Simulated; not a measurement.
# Converging the field response of a KF (001) film

Aim: a convergence study of the equivalent conductor thickness of a KF (001) film, with the cost of each setting.

Program: an electronic-structure code. Level of theory: plane-wave DFT, PBE, built-in PAW, in the first sound run; inputs show where later runs differ. Results are calculated unless marked as measured.

## (1) Set-up

The cell holds 10 atoms: 5 K and 5 F. Cell: a = 3.783 Å, b = 3.783 Å, c = 28.700 Å, α = 90.0°, β = 90.0°, γ = 90.0°. It derives from KF (rocksalt KF). Vacuum lies along c.

## (2) Single point, setting first choice

The first choice: the default cutoff of 420 eV, a 8×8×1 mesh, 18 Å of vacuum, 0.1 V/Å and a tight threshold. Each later run changes one input against this one; other functionals and files bring their own cutoffs.

The input, input.yaml:

```yaml
crystal:
  lattice:
    - [3.78302128, 0.0, 0.0]
    - [0.0, 3.78302128, 0.0]
    - [0.0, 0.0, 28.7]
  atoms:
    - { symbol: K, position: [0.5, 0.5, 0.3135888502] }
    - { symbol: F, position: [0.0, 0.0, 0.3135888502] }
    - { symbol: K, position: [0.0, 0.0, 0.4067944251] }
    - { symbol: F, position: [0.5, 0.5, 0.4067944251] }
    - { symbol: K, position: [0.5, 0.5, 0.5] }
    - { symbol: F, position: [0.0, 0.0, 0.5] }
    - { symbol: K, position: [0.0, 0.0, 0.5932055749] }
    - { symbol: F, position: [0.5, 0.5, 0.5932055749] }
    - { symbol: K, position: [0.5, 0.5, 0.6864111498] }
    - { symbol: F, position: [0.0, 0.0, 0.6864111498] }
kpoints:
  mp_grid: { grid: [8, 8, 1] }
hamiltonian:
  xc: pbe
scf:
  occupations: { method: fixed }
  convergence: { dr2_threshold: 1.0e-10 }
efield:
  axis: 3
  dipole_correction: true
  ramp_position: 0.97
  ramp_width: 0.06
  amplitude: 0.1
output:
  write_potential: true
  write_density: true
  volumetric_format: npy
```

The run is started by

```console
dft run input.yaml --threads 4 --pin off --max-ram 6144MiB --backend cpu --events-out ev --progress --plain --runs-dir out
```

Numbers of over 12 decimals in the logs are rounded to 6 here.

The program printed:

```text
Engine: dft, x86_64-unknown-linux-gnu
Pseudopotentials: kind: paw
Pseudopotential: K, paw, valence charge 9, recommended cutoff 420 eV (normal), K.paw
Pseudopotential: F, paw, valence charge 7, recommended cutoff 420 eV (normal), F.paw
Functional definition: PBE
  parameter kappa = 0.804
  parameter beta = 0.066725
  exchange = pbe_x(kappa = kappa, mu = beta*pi^2/3)
  correlation = pbe_c(beta = beta)
Crystal: 10 atoms, lattice volume = 410.733 Å³
Basis set: ecut = 420 eV, 7983 PW (Γ)
Bands: 50, of which v1, the nominal top of the filled ones, is band 40 counted from 1 (39 counted from 0)
Symmetry: 8 space group operations
k-points: 15 of 64
Non-local potential: K, projectors of the file, l = 0: 3, l = 1: 2, l = 2: 2
Non-local potential: F, projectors of the file, l = 0: 2, l = 1: 2, l = 2: 1
PAW form: soft (Blöchl's): semilocal exchange-correlation on the pseudo side does not see the compensation charge
PAW one-centre angular grid: K, 110 points (default); XC on 64 Gauss nodes
PAW one-centre angular grid: F, 110 points (default); XC on 64 Gauss nodes
Initial density: superposition of atomic densities (neutral atoms: chi_scale 0, normalization atom, screened)
Initial wavefunctions: pseudopotential atomic-orbital guess
Functional: x = pbe(κ = 0.804, μ = 0.219515), c = pbe(β = 0.066725)
SCF iter   1: F=—  HF=-11751.038795 eV  |F-HF|=—  |Δ(HF+E_count)|=         —  Δρ=6.83e-2  dr2=2.18e1  ethr=3.10e-3  p=0.112 e·Å  D=4.94e-2 V/Å  ΔV_dip=-1.42 eV  dr2_dipole=2.60e-3  V_vac-E_F(+/−)=14.20/12.98 eV  ⟨swp⟩=6.7  Hψ=2760  notcnv=0  defer=101
efield: sawtooth ramp at fractional position 0.9700 (set: `efield.ramp_position`, or a place that a band, a saddle search or an elastic batch's reference lends), width 0.0600; the density the first Hamiltonian is built on has a dipole p = 0.112 e·Å; the dipole correction subtracts the counter field D = 4.94e-2 V/Å, which shifts the + side's vacuum level by -1.42 eV against the − side's; the planar-averaged density in the ramp window peaks in size at 2.0e-6 e/Å³
preconditioner: auto → Resta (q_TF=auto, 2.077 Å⁻¹)  ε∞=1.7  [insulator: Δε(μ)=8.536 eV  Ē_g=19.440 eV  n_scr=62 (ndim 8)  ℏωp=16.4 eV  f_vac=0.490  ε∞_Penn≈1.7  vacuum switching on, ρ_ref=2.7e-2 e/Å³]
SCF iter   2: F=—  HF=-11744.464348 eV  |F-HF|=—  |Δ(HF+E_count)|=    6.57e0  Δρ=4.16e-2  dr2=2.87e0  ethr=3.10e-3  p=0.073 e·Å  D=3.22e-2 V/Å  ΔV_dip=-0.93 eV  dr2_dipole=1.53e-4  V_vac-E_F(+/−)=8.16/6.45 eV  ⟨swp⟩=3.6  Hψ=1767  notcnv=0  defer=106  κ⁻¹=1.0e0(r=1)
SCF iter   3: F=—  HF=-11743.791311 eV  |F-HF|=—  |Δ(HF+E_count)|=   6.73e-1  Δρ=9.49e-3  dr2=4.90e-1  ethr=3.10e-3  p=0.066 e·Å  D=2.91e-2 V/Å  ΔV_dip=-0.83 eV  dr2_dipole=8.49e-5  V_vac-E_F(+/−)=8.25/6.45 eV  ⟨swp⟩=2.2  Hψ=1481  notcnv=0  defer=78  κ⁻¹=1.0e-2(r=2)
SCF iter   4: F=—  HF=-11743.694880 eV  |F-HF|=—  |Δ(HF+E_count)|=   9.64e-2  Δρ=3.00e-3  dr2=2.98e-2  ethr=6.13e-4  p=0.051 e·Å  D=2.25e-2 V/Å  ΔV_dip=-0.65 eV  dr2_dipole=8.51e-6  V_vac-E_F(+/−)=6.55/4.56 eV  ⟨swp⟩=3.1  Hψ=1280  notcnv=0  defer=113  κ⁻¹=3.5e-4(r=3)
SCF iter   5: F=—  HF=-11743.690249 eV  |F-HF|=—  |Δ(HF+E_count)|=   4.63e-3  Δρ=1.04e-3  dr2=3.08e-3  ethr=3.72e-5  p=0.054 e·Å  D=2.38e-2 V/Å  ΔV_dip=-0.68 eV  dr2_dipole=5.04e-10  V_vac-E_F(+/−)=6.82/4.87 eV  ⟨swp⟩=3.9  Hψ=1298  notcnv=0  defer=117  κ⁻¹=1.1e-4(r=4)
SCF iter   6: F=—  HF=-11743.690329 eV  |F-HF|=—  |Δ(HF+E_count)|=   8.05e-5  Δρ=3.90e-4  dr2=3.16e-4  ethr=3.84e-6  p=0.054 e·Å  D=2.38e-2 V/Å  ΔV_dip=-0.68 eV  dr2_dipole=6.90e-11  V_vac-E_F(+/−)=6.76/4.81 eV  ⟨swp⟩=2.0  Hψ=1239  notcnv=0  defer=120  κ⁻¹=1.2e-5(r=5)
SCF iter   7: F=—  HF=-11743.690529 eV  |F-HF|=—  |Δ(HF+E_count)|=   2.00e-4  Δρ=1.73e-4  dr2=1.28e-4  ethr=3.95e-7  p=0.054 e·Å  D=2.38e-2 V/Å  ΔV_dip=-0.68 eV  dr2_dipole=8.03e-9  V_vac-E_F(+/−)=6.73/4.78 eV  ⟨swp⟩=2.0  Hψ=1232  notcnv=0  defer=120  κ⁻¹=4.9e-7(r=6)
SCF iter   8: F=—  HF=-11743.690510 eV  |F-HF|=—  |Δ(HF+E_count)|=   1.97e-5  Δρ=5.07e-5  dr2=1.03e-5  ethr=1.60e-7  p=0.054 e·Å  D=2.39e-2 V/Å  ΔV_dip=-0.68 eV  dr2_dipole=3.85e-9  V_vac-E_F(+/−)=6.75/4.80 eV  ⟨swp⟩=2.7  Hψ=1262  notcnv=0  defer=120  κ⁻¹=2.0e-8(r=7)
SCF iter   9: F=—  HF=-11743.690504 eV  |F-HF|=—  |Δ(HF+E_count)|=   5.61e-6  Δρ=8.96e-6  dr2=2.92e-7  ethr=1.29e-8  p=0.054 e·Å  D=2.38e-2 V/Å  ΔV_dip=-0.68 eV  dr2_dipole=2.76e-11  V_vac-E_F(+/−)=6.75/4.80 eV  ⟨swp⟩=2.0  Hψ=1178  notcnv=0  defer=106  κ⁻¹=4.9e-9(r=8)
SCF iter  10: F=—  HF=-11743.690246 eV  |F-HF|=—  |Δ(HF+E_count)|=   2.58e-4  Δρ=4.01e-6  dr2=6.72e-8  ethr=3.65e-10  p=0.054 e·Å  D=2.38e-2 V/Å  ΔV_dip=-0.68 eV  dr2_dipole=3.21e-11  V_vac-E_F(+/−)=6.75/4.80 eV  ⟨swp⟩=2.3  Hψ=991  notcnv=0  defer=94  κ⁻¹=7.1e-9(r=8)
SCF iter  11: F=—  HF=-11743.690246 eV  |F-HF|=—  |Δ(HF+E_count)|=   1.69e-8  Δρ=6.51e-7  dr2=9.49e-10  ethr=8.40e-11  p=0.054 e·Å  D=2.38e-2 V/Å  ΔV_dip=-0.68 eV  dr2_dipole=1.26e-12  V_vac-E_F(+/−)=6.75/4.80 eV  ⟨swp⟩=2.2  Hψ=1187  notcnv=0  defer=95  κ⁻¹=2.6e-9(r=8)
SCF iter  12: F=-11743.690246 eV  HF=-11743.690246 eV  |F-HF|=1.46e-11  |Δ(HF+E_count)|=  7.69e-10  Δρ=1.40e-7  dr2=3.30e-11  ethr=1.00e-12  p=0.054 e·Å  D=2.38e-2 V/Å  ΔV_dip=-0.68 eV  dr2_dipole=7.49e-17  V_vac-E_F(+/−)=6.75/4.80 eV  ⟨swp⟩=17.3  Hψ=3603  notcnv=0
SCF 1 converged in 12 iterations: F = -11743.690246 eV  dr2 = 3.30e-11
  greatest PAW one-centre occupation: 0.988 electrons in one spin orbital (limit 2), on the K atom at site 6 (counted from 0), in its partial waves of l = 0
WARN: The output density's exchange-correlation potential varies sharply where the density is thin. Do not read a vacuum level from v_tot or v_xc, or from such a field of the output density. On a cell that repeats whose density bears no net charge and no dipole along the vacuum's axis use v_es (v_loc + v_h of the components); under efield.dipole_correction with no amplitude use v_es + v_field, which holds any externa [...]
SCF converged after 12 iterations
Stability not checked: this state was not tested for a lower state beside it, because the mixer in use, unlike msr1, does not test its closes by its own steps (another_mixer; see scf.mixing.algorithm and scf.lower_state_search)
Free energy (F): -11743.690246 eV
Harris-Foulkes:  -11743.690246 eV  (|F-HF|=1.46e-11)
Internal energy: -11743.690246 eV  (E = F + TS)
E sigma→0 (E₀):  -11743.690246 eV
Fermi energy:    -2.221839 eV
Dipole field:    D = 0.023836 V/Å  (p = 0.054105 e·Å, saw-weighted, corrected)
Work function:   not extracted (applied field tilts the vacuum); planar V_es + V_field profile in the machine report
Levels:          The Fermi level and band energies are counted from a zero that moves with the ramp; work functions are not
--- Per-component energies (eV) ---
  E_band       = -958.117295
  E_kinetic    = 2309.658007
  E_local      = -62332.013848  (includes V_loc(G=0)·N_el)
  E_nonlocal   = 429.576090
  E_hartree    = 30226.193835
  E_xc         = -1081.667132
  E_vxc        = -1344.511385  (∫ρ·V_xc dr)
  E_paw        = -4910.712862  (= ΣΔE_a)
  E_vpaw       = -473.220656  (= ΣTr[D̂ρ^β])
  E_aug_tail   = 0.010312  (compensation charges beyond the density's cutoff)
  E_efield     = -0.004766  (sawtooth field / dipole correction)
  E_vefield    = -0.004121  (∫n·V_field dr)
  E_ewald      = 23615.270118
  E_smearing   = -0.000000  (= −TS)
  E_closure    = 0.000000  (closes the sum)
  Σ components = -11743.690246   (vs F -11743.690246, Δ=0.00e0)
--- Band table (eV; the first three rows and the last of 15) ---
  k-point 0: bands = [... 36 lower, -2.6098, -2.4100, -2.2218, -2.2218, 2.3869, 3.2483, 3.3312, 3.9266, ... 6 higher]
  k-point 1: bands = [... 36 lower, -2.6542, -2.4081, -2.3149, -2.2662, 2.5642, 3.4449, 3.5150, 4.1663, ... 6 higher]
  k-point 2: bands = [... 36 lower, -2.7598, -2.5222, -2.4074, -2.3717, 3.0697, 3.9750, 4.0424, 4.8240, ... 6 higher]
  k-point 14: bands = [... 36 lower, -2.7135, -2.3411, -2.3411, -2.3298, 5.6051, 5.6051, 6.1021, 6.1021, ... 6 higher]
```

Run time: 3.5 s. Hardware: 4 threads of AMD EPYC 9R45, shared host; peak memory 0.9 GiB; 13 s of CPU time.

Numbers from this step:

```
gap on the k-mesh                       : 4.609 eV
dipole along the normal                 : 0.05411 e·Å
equivalent conductor thickness p/(ε₀AE) : 6.841 Å
```

Running mean over 2.675 Å of the planar mean, with the applied field; the ramp of the sawtooth is left out. The electron's electrostatic potential energy less the highest filled level by z:

z (Å), electron's electrostatic potential energy less the highest filled level (eV) and a bar from the least value:
```
      3.5       5.06 ######################
      4.0       5.11 #######################
      4.5       5.16 #######################
      5.0       5.21 #######################
      5.5       5.26 #######################
      6.0       5.30 #######################
      6.5       5.30 #######################
      7.0       5.06 ######################
      7.5       3.72 ###############
      8.0       1.79 ######
      8.5       0.89 #
      9.0       0.74 
      9.5       0.71 
     10.0       0.71 
     10.5       0.73 
     11.0       0.75 
     11.5       0.77 
     12.0       0.79 
     12.5       0.82 #
     13.0       0.84 #
     13.5       0.87 #
     14.0       0.89 #
     14.5       0.92 #
     15.0       0.94 #
     15.5       0.97 #
     16.0       0.99 #
     16.5       1.02 ##
     17.0       1.05 ##
     17.5       1.07 ##
     18.0       1.10 ##
     18.5       1.13 ##
     19.0       1.17 ##
     19.5       1.24 ###
     20.0       1.36 ###
     20.5       1.87 ######
     21.0       3.60 ###############
     21.5       5.46 ########################
     22.0       6.12 ############################
     22.5       6.26 ############################
     23.0       6.32 #############################
     23.5       6.38 #############################
     24.0       6.43 #############################
     24.5       6.48 #############################
     25.0       6.53 ##############################
     25.5       6.58 ##############################
```

The dipole corresponds to a conductor 6.841 Å thick.

## (3) Single point, box 28.7 Å

input.yaml: that of step 2 with these lines changed.

```diff
@@ -29,2 +29,4 @@
   amplitude: 0.1
+basis:
+  ecutwfc: "250 eV"
 output:
```

The program printed:

```text
Warning: basis.ecutwfc = 250 eV is below the records' recommended 420 eV, and the density's cutoff is lower with it unless basis.ecutrho_ratio is high enough to keep the records' density cutoff: compare with a run at a higher cutoff
[...]
k-point 0: bands = [... 36 lower, -2.6970, -2.5027, -2.2977, -2.2977, 2.2586, 3.0397, 3.1699, 3.8148, ... 6 higher]
  k-point 1: bands = [... 36 lower, -2.7421, -2.5098, -2.3828, -2.3431, 2.4329, 3.2193, 3.3675, 4.0569, ... 6 higher]
  k-point 2: bands = [... 36 lower, -2.8648, -2.6324, -2.4977, -2.4658, 2.9354, 3.7333, 3.9073, 4.7204, ... 6 higher]
  k-point 14: bands = [... 36 lower, -2.8287, -2.4552, -2.4552, -2.4294, 5.6202, 5.6202, 6.1107, 6.1107, ... 6 higher]
[key lines of the parts left out:]
SCF converged after 12 iterations
Free energy (F): -11728.763911 eV
Fermi energy:    -2.297676 eV
Dipole field:    D = 0.023692 V/Å  (p = 0.053777 e·Å, saw-weighted, corrected)
```

Elapsed: 1.8 s, on 4 threads; peak memory 0.57 GiB; 6.7 s of CPU time.

The dipole corresponds to a conductor 6.800 Å thick, -0.61 % from the first choice, at 0.51 times its CPU time.

## (4) Single point, box 28.7 Å (run 2)

input.yaml: that of step 3 with these lines changed.

```diff
@@ -30,3 +30,3 @@
 basis:
-  ecutwfc: "250 eV"
+  ecutwfc: "330 eV"
 output:
```

The program printed:

```text
[...]
Crystal: 10 atoms, lattice volume = 410.733 Å³
Basis set: ecut = 330 eV, 5597 PW (Γ)
Bands: 50, of which v1, the nominal top of the filled ones, is band 40 counted from 1 (39 counted from 0)
Symmetry: 8 space group operations
k-points: 15 of 64
[...]
k-point 0: bands = [... 36 lower, -2.6235, -2.4199, -2.2361, -2.2361, 2.3641, 3.2355, 3.2418, 3.9071, ... 6 higher]
  k-point 1: bands = [... 36 lower, -2.6696, -2.4194, -2.3293, -2.2823, 2.5406, 3.4151, 3.4409, 4.1483, ... 6 higher]
  k-point 2: bands = [... 36 lower, -2.7729, -2.5316, -2.4187, -2.3855, 3.0455, 3.9262, 3.9856, 4.8098, ... 6 higher]
  k-point 14: bands = [... 36 lower, -2.7188, -2.3469, -2.3469, -2.3389, 5.6039, 5.6039, 6.1006, 6.1006, ... 6 higher]
[key lines of the parts left out:]
SCF converged after 12 iterations
Free energy (F): -11742.484347 eV
Fermi energy:    -2.236087 eV
Dipole field:    D = 0.023815 V/Å  (p = 0.054056 e·Å, saw-weighted, corrected)
```

Run time: 2.6 s. Hardware: 4 threads; peak memory 0.74 GiB.

The dipole corresponds to a conductor 6.835 Å thick, -0.09 % from the first choice, at 0.74 times its CPU time.

## (5) Run, box 28.7 Å

input.yaml: that of step 4 with these lines changed.

```diff
@@ -30,3 +30,3 @@
 basis:
-  ecutwfc: "330 eV"
+  ecutwfc: "600 eV"
 output:
```

The program printed:

```text
[...]
Crystal: 10 atoms, lattice volume = 410.733 Å³
Basis set: ecut = 600 eV, 13787 PW (Γ)
Bands: 50, of which v1, the nominal top of the filled ones, is band 40 counted from 1 (39 counted from 0)
Symmetry: 8 space group operations
k-points: 15 of 64
[...]
k-point 0: bands = [... 36 lower, -2.6091, -2.4097, -2.2219, -2.2219, 2.3869, 3.2469, 3.3494, 3.9289, ... 6 higher]
  k-point 1: bands = [... 36 lower, -2.6534, -2.4078, -2.3148, -2.2661, 2.5642, 3.4439, 3.5334, 4.1682, ... 6 higher]
  k-point 2: bands = [... 36 lower, -2.7590, -2.5221, -2.4071, -2.3716, 3.0698, 3.9759, 4.0597, 4.8253, ... 6 higher]
  k-point 14: bands = [... 36 lower, -2.7126, -2.3409, -2.3409, -2.3295, 5.6050, 5.6050, 6.1019, 6.1019, ... 6 higher]
[key lines of the parts left out:]
SCF converged after 12 iterations
Free energy (F): -11743.716056 eV
Fermi energy:    -2.221861 eV
Dipole field:    D = 0.023845 V/Å  (p = 0.054124 e·Å, saw-weighted, corrected)
```

The job ended after 6.2 s (4 threads; peak memory 1.3 GiB).

The dipole corresponds to a conductor 6.843 Å thick, +0.03 % from the first choice, at 1.8 times its CPU time.

## (6) Run, box 28.7 Å (run 2)

input.yaml: that of step 5 with these lines changed.

```diff
@@ -17,3 +17,3 @@
 kpoints:
-  mp_grid: { grid: [8, 8, 1] }
+  mp_grid: { grid: [1, 1, 1] }
 hamiltonian:
@@ -29,4 +29,2 @@
   amplitude: 0.1
-basis:
-  ecutwfc: "600 eV"
 output:
```

The program printed:

```text
[...]
Crystal: 10 atoms, lattice volume = 410.733 Å³
Basis set: ecut = 420 eV, 7983 PW (Γ)
Bands: 50, of which v1, the nominal top of the filled ones, is band 40 counted from 1 (39 counted from 0)
Symmetry: 8 space group operations
k-points: 1
[...]
Internal energy: -11737.449536 eV  (E = F + TS)
E sigma→0 (E₀):  -11737.449536 eV
Fermi energy:    -1.691684 eV
Dipole field:    D = 0.026336 V/Å  (p = 0.059778 e·Å, saw-weighted, corrected)
Work function:   not extracted (applied field tilts the vacuum); planar V_es + V_field profile in the machine report
[...]
--- Band table (eV) ---
  k-point 0: bands = [... 36 lower, -2.1364, -1.9909, -1.6917, -1.6917, 2.3925, 3.2010, 3.4140, 3.9152, ... 6 higher]
[key lines of the parts left out:]
SCF converged after 12 iterations
Free energy (F): -11737.449536 eV
```

Elapsed: 0.53 s, on 4 threads; peak memory 0.42 GiB; 1.5 s of CPU time.

The dipole corresponds to a conductor 7.558 Å thick, +10.49 % from the first choice, at 0.11 times its CPU time.

## (7) Run, box 28.7 Å (run 3)

input.yaml: that of step 6 with these lines changed.

```diff
@@ -17,3 +17,3 @@
 kpoints:
-  mp_grid: { grid: [1, 1, 1] }
+  mp_grid: { grid: [2, 2, 1] }
 hamiltonian:
```

The program printed:

```text
[...]
Crystal: 10 atoms, lattice volume = 410.733 Å³
Basis set: ecut = 420 eV, 7983 PW (Γ)
Bands: 50, of which v1, the nominal top of the filled ones, is band 40 counted from 1 (39 counted from 0)
Symmetry: 8 space group operations
k-points: 3 of 4
[...]
--- Band table (eV) ---
  k-point 0: bands = [... 36 lower, -2.5942, -2.3936, -2.2027, -2.2027, 2.3877, 3.2493, 3.3319, 3.9304, ... 6 higher]
  k-point 1: bands = [... 36 lower, -2.8706, -2.7175, -2.4992, -2.3996, 4.8172, 5.0239, 5.6782, 5.9284, ... 6 higher]
  k-point 2: bands = [... 36 lower, -2.6983, -2.3227, -2.3227, -2.3129, 5.6071, 5.6071, 6.1040, 6.1040, ... 6 higher]
[key lines of the parts left out:]
SCF converged after 12 iterations
Free energy (F): -11743.635776 eV
Fermi energy:    -2.202697 eV
Dipole field:    D = 0.023886 V/Å  (p = 0.054218 e·Å, saw-weighted, corrected)
```

Run time: 0.78 s. Hardware: 4 threads; peak memory 0.63 GiB; 2.6 s of CPU time.

The dipole corresponds to a conductor 6.855 Å thick, +0.21 % from the first choice, at 0.20 times its CPU time.

## (8) Run, box 28.7 Å (run 4)

input.yaml: that of step 7 with these lines changed.

```diff
@@ -17,3 +17,3 @@
 kpoints:
-  mp_grid: { grid: [2, 2, 1] }
+  mp_grid: { grid: [4, 4, 1] }
 hamiltonian:
```

The program printed:

```text
[...]
Crystal: 10 atoms, lattice volume = 410.733 Å³
Basis set: ecut = 420 eV, 7983 PW (Γ)
Bands: 50, of which v1, the nominal top of the filled ones, is band 40 counted from 1 (39 counted from 0)
Symmetry: 8 space group operations
k-points: 6 of 16
[...]
k-point 0: bands = [... 36 lower, -2.6097, -2.4099, -2.2217, -2.2217, 2.3870, 3.2483, 3.3312, 3.9266, ... 6 higher]
  k-point 1: bands = [... 36 lower, -2.7597, -2.5221, -2.4073, -2.3716, 3.0697, 3.9751, 4.0424, 4.8241, ... 6 higher]
  k-point 2: bands = [... 36 lower, -2.8863, -2.7337, -2.5178, -2.4160, 4.8163, 5.0235, 5.6776, 5.9283, ... 6 higher]
  k-point 5: bands = [... 36 lower, -2.7134, -2.3410, -2.3410, -2.3297, 5.6052, 5.6052, 6.1022, 6.1022, ... 6 higher]
[key lines of the parts left out:]
SCF converged after 12 iterations
Free energy (F): -11743.690068 eV
Fermi energy:    -2.221727 eV
Dipole field:    D = 0.023836 V/Å  (p = 0.054105 e·Å, saw-weighted, corrected)
```

The job ended after 1.4 s (4 threads; peak memory 0.72 GiB; 5.2 s of CPU time).

The dipole corresponds to a conductor 6.841 Å thick, -0.00 % from the first choice, at 0.39 times its CPU time.

(Continued in part 2 of 3.)

[Logs are printed without paths, hosts, clocks, repeated set-up lines and the standing remarks that a program may print on its own settings, such as how far it seeks lower states.]

[Hosts, paths, dates, database ids (printed as entryN), source tags and the programs' standing remarks are cut or masked in the printed files.]

[Maps of the electrostatic potential energy from the program leave out the sawtooth potential of an applied field or a dipole correction, so their vacuum need not be flat; planar profiles and work functions include it.]
